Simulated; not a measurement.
# Ni(111) / 6.5 Å vacuum / Ni(111) under bias, part 3 of 3

Aim: the current through Ni(111) / 6.5 Å vacuum / Ni(111) against voltage, with the density solved under bias.

unnamed code; plane-wave DFT, PBE, PAW files, collinear spin; density and current solved under bias between two reservoirs (Landauer), atoms on ideal sites.

So far. Step 2 (Parallel moments): The biased cycles converged, and the potential of a lead differs from one period to the next by at most 21 meV, within some hundredths of an eV as wanted.

## (3) Antiparallel moments (continued)

Curves for up to five of the biases; the window between the two Fermi levels is ±V/2. The transmission per spin, zone mean, spin down by energy, zero at the mean Fermi level; read off at these points:

```
energy (eV)      0 V    0.2 V    0.5 V      1 V
     -0.792        -        -        -   5.3e-4
     -0.720        -        -        -   3.5e-4
     -0.648        -        -        -   4.7e-4
     -0.612        -        -        -  0.00144
     -0.540        -        -  0.00172  0.00166
     -0.468        -        -  0.00193  0.00256
     -0.396        -        -  0.00320  0.00307
     -0.360        -  0.00163  0.00503  0.00648
     -0.288  0.00195  0.00428  0.00181  0.00211
     -0.216  0.00147  0.00284  0.00195  0.00468
     -0.144  0.00132  0.00185  0.00686  0.00701
     -0.108  0.00138  0.00165  0.00477  0.00566
     -0.036  0.00142  0.00154  0.00146  0.00265
      0.000  0.00147  0.00158  0.00153  0.00242
      0.036  0.00153  0.00156  0.00155  0.00264
      0.108  0.00170  0.00141  0.00157  0.00228
      0.144  0.00166  0.00146  0.00167  0.00195
      0.216  0.00140  0.00166  0.00180  0.00191
      0.288  0.00161  0.00162  0.00199  0.00209
      0.360        -  0.00190  0.00228  0.00166
      0.396        -        -  0.00190  0.00179
      0.468        -        -  0.00194  0.00194
      0.540        -        -  0.00231  0.00215
      0.612        -        -        -  0.00252
      0.648        -        -        -  0.00256
      0.720        -        -        -  0.00290
      0.792        -        -        -  0.00185
```

The open channels of the leads at 0 V, zone mean by energy, zero at the Fermi level:

```
energy (eV)  channels left up  channels_left down  channels right up  channels_right down
     -0.288             0.536                1.57               1.57                0.536
     -0.252             0.557                1.58               1.58                0.557
     -0.216             0.578                1.43               1.43                0.578
     -0.180             0.578                1.51               1.49                0.578
     -0.144             0.578                1.56               1.56                0.578
     -0.108             0.599                1.70               1.70                0.599
     -0.072             0.599                1.65               1.65                0.599
     -0.036             0.620                1.71               1.71                0.620
      0.000             0.630                1.78               1.78                0.630
      0.036             0.651                1.71               1.71                0.651
      0.072             0.651                1.80               1.80                0.651
      0.108             0.651                1.96               1.96                0.651
      0.144             0.651                1.93               1.93                0.651
      0.180             0.641                1.58               1.58                0.641
      0.216             0.661                1.30               1.30                0.661
      0.252             0.661                1.09               1.09                0.661
      0.288             0.661                1.09               1.09                0.661
```

The Hartree potential energy less that at 0 V, planar mean by z:

```
z (Å)  0.2 V (eV)  0.5 V (eV)  1 V (eV)
  0.0      2.0e-4     -5.0e-4   -7.0e-4
  2.5      0.0468       0.117     0.233
  5.0      0.0910       0.227     0.455
  7.5      0.0998       0.250     0.499
 10.0      0.0999       0.250     0.500
 12.5      0.0999       0.250     0.499
 15.0      0.0999       0.250     0.499
 17.5      0.0998       0.250     0.499
 20.0      0.0995       0.249     0.498
 22.5      0.0996       0.250     0.499
 25.0      0.0998       0.250     0.499
 27.5      0.1000       0.250     0.501
 30.0       0.101       0.255     0.510
 32.5     0.00597      0.0187    0.0457
 35.0     -0.0966      -0.251    -0.506
 37.5     -0.0997      -0.251    -0.502
 40.0      -0.100      -0.250    -0.501
 42.5     -0.0999      -0.250    -0.500
 45.0     -0.0997      -0.249    -0.499
 47.5     -0.0998      -0.250    -0.499
 50.0      -0.100      -0.250    -0.500
 52.5      -0.100      -0.250    -0.501
 55.0      -0.100      -0.250    -0.500
 57.5      -0.100      -0.249    -0.499
 60.0     -0.0942      -0.237    -0.474
 62.5     -0.0512      -0.129    -0.258
 65.0    -0.00464     -0.0127   -0.0251
```

The conductance at 0 V is 2.1e12 S/m², 7.0 % under the 2.3e12 S/m² of the last finished run.

## (4) Magnetoresistance at zero bias

This step: plane-wave DFT, PBE, PAW files, collinear spin; density and current solved under bias between two reservoirs (Landauer), atoms on ideal sites; (parallel - antiparallel) / antiparallel.

This step gave:

| Item | Value |
| --- | --- |
| parallel | 2.30e12 |
| antiparallel | 2.14e12 |
| tunnel magnetoresistance | 7.484 % |

The parallel state passes 1.07 times what the antiparallel one does.

## (5) Magnetoresistance at 0.2 V

Numbers from this step:

- parallel: 2.36e-8
- antiparallel: 2.28e-8
- tunnel magnetoresistance: 3.497 %

The parallel state passes 1.03 times what the antiparallel one does.

## (6) Magnetoresistance at 0.5 V

This step gave:

| Property | Result |
| --- | --- |
| parallel | 7.28e-8 |
| antiparallel | 7.30e-8 |
| tunnel magnetoresistance | -0.3588 % |

The parallel state passes 0.996 times what the antiparallel one does.

## (7) Magnetoresistance at 1 V

Numbers from this step:

| Quantity | Value |
| --- | --- |
| parallel | 1.57e-7 |
| antiparallel | 1.74e-7 |
| tunnel magnetoresistance | -9.777 % |

The parallel state passes 0.902 times what the antiparallel one does.

## (8) What came out

```
conductance at 0 V, parallel moments               : 2.3e12 S/m²
current density at 0.2 V, parallel moments         : 4.39e11 A/m²
current density at 0.5 V, parallel moments         : 1.35e12 A/m²
current density at 1 V, parallel moments           : 2.91e12 A/m²
voltage drop at 1 V, parallel moments              : 0.999 V
tunnel magnetoresistance (at zero bias)            : 7.48 %
tunnel magnetoresistance (of the current at 0.2 V) : 3.50 %
tunnel magnetoresistance (of the current at 0.5 V) : -0.359 %
tunnel magnetoresistance (of the current at 1 V)   : -9.78 %
```

**Reading.** With parallel moments the junction passes 2.9e12 A/m² at 1 V and has a conductance of 2.3e12 S/m² at 0 V; the magnetoresistance at zero bias is 7.5 %. With 0.0016 G0 per surface cell the junction is in the tunnelling regime. 99.9 % of the bias falls between the cuts in the two leads at 1 V, the rest at the reservoirs. I/V changes by a factor of 1.3 from 0.2 to 1 V: the curve is superlinear. On every other k-point the current of the parallel run differs by up to 24 % (at 0.5 V), so the mesh isn't converged. On every other k-point the current of the antiparallel run differs by up to 25 % (at 0.5 V), so the mesh isn't converged. The magnetoresistance goes from 7.5 % at zero bias to -9.8 % at the largest bias, changing sign. The currents move by up to 25 % on the half mesh, as much as that, so neither its size nor its sign is settled. Spin flips, magnons and disorder, which lower it in experiments, are absent. One magnetic start was tried for each arrangement, and the two spins conduct in parallel without mixing.

Wall times in the study that this comes from, which may hold more runs than are used here (SCF and current under bias, PBE, spin-polarised, Ni, 24 atoms, k-mesh 9×9×1, cutoff 420 eV): 2 runs, 32 to 34 min each, on 4 threads of Arm Neoverse V2, shared host.

[Logs are printed without paths, hosts, clocks, repeated set-up lines and the standing remarks that a program may print on its own settings, such as how far it seeks lower states.]

[Hosts, paths, dates, database ids (printed as entryN), source tags and the programs' standing remarks are cut or masked in the printed files.]
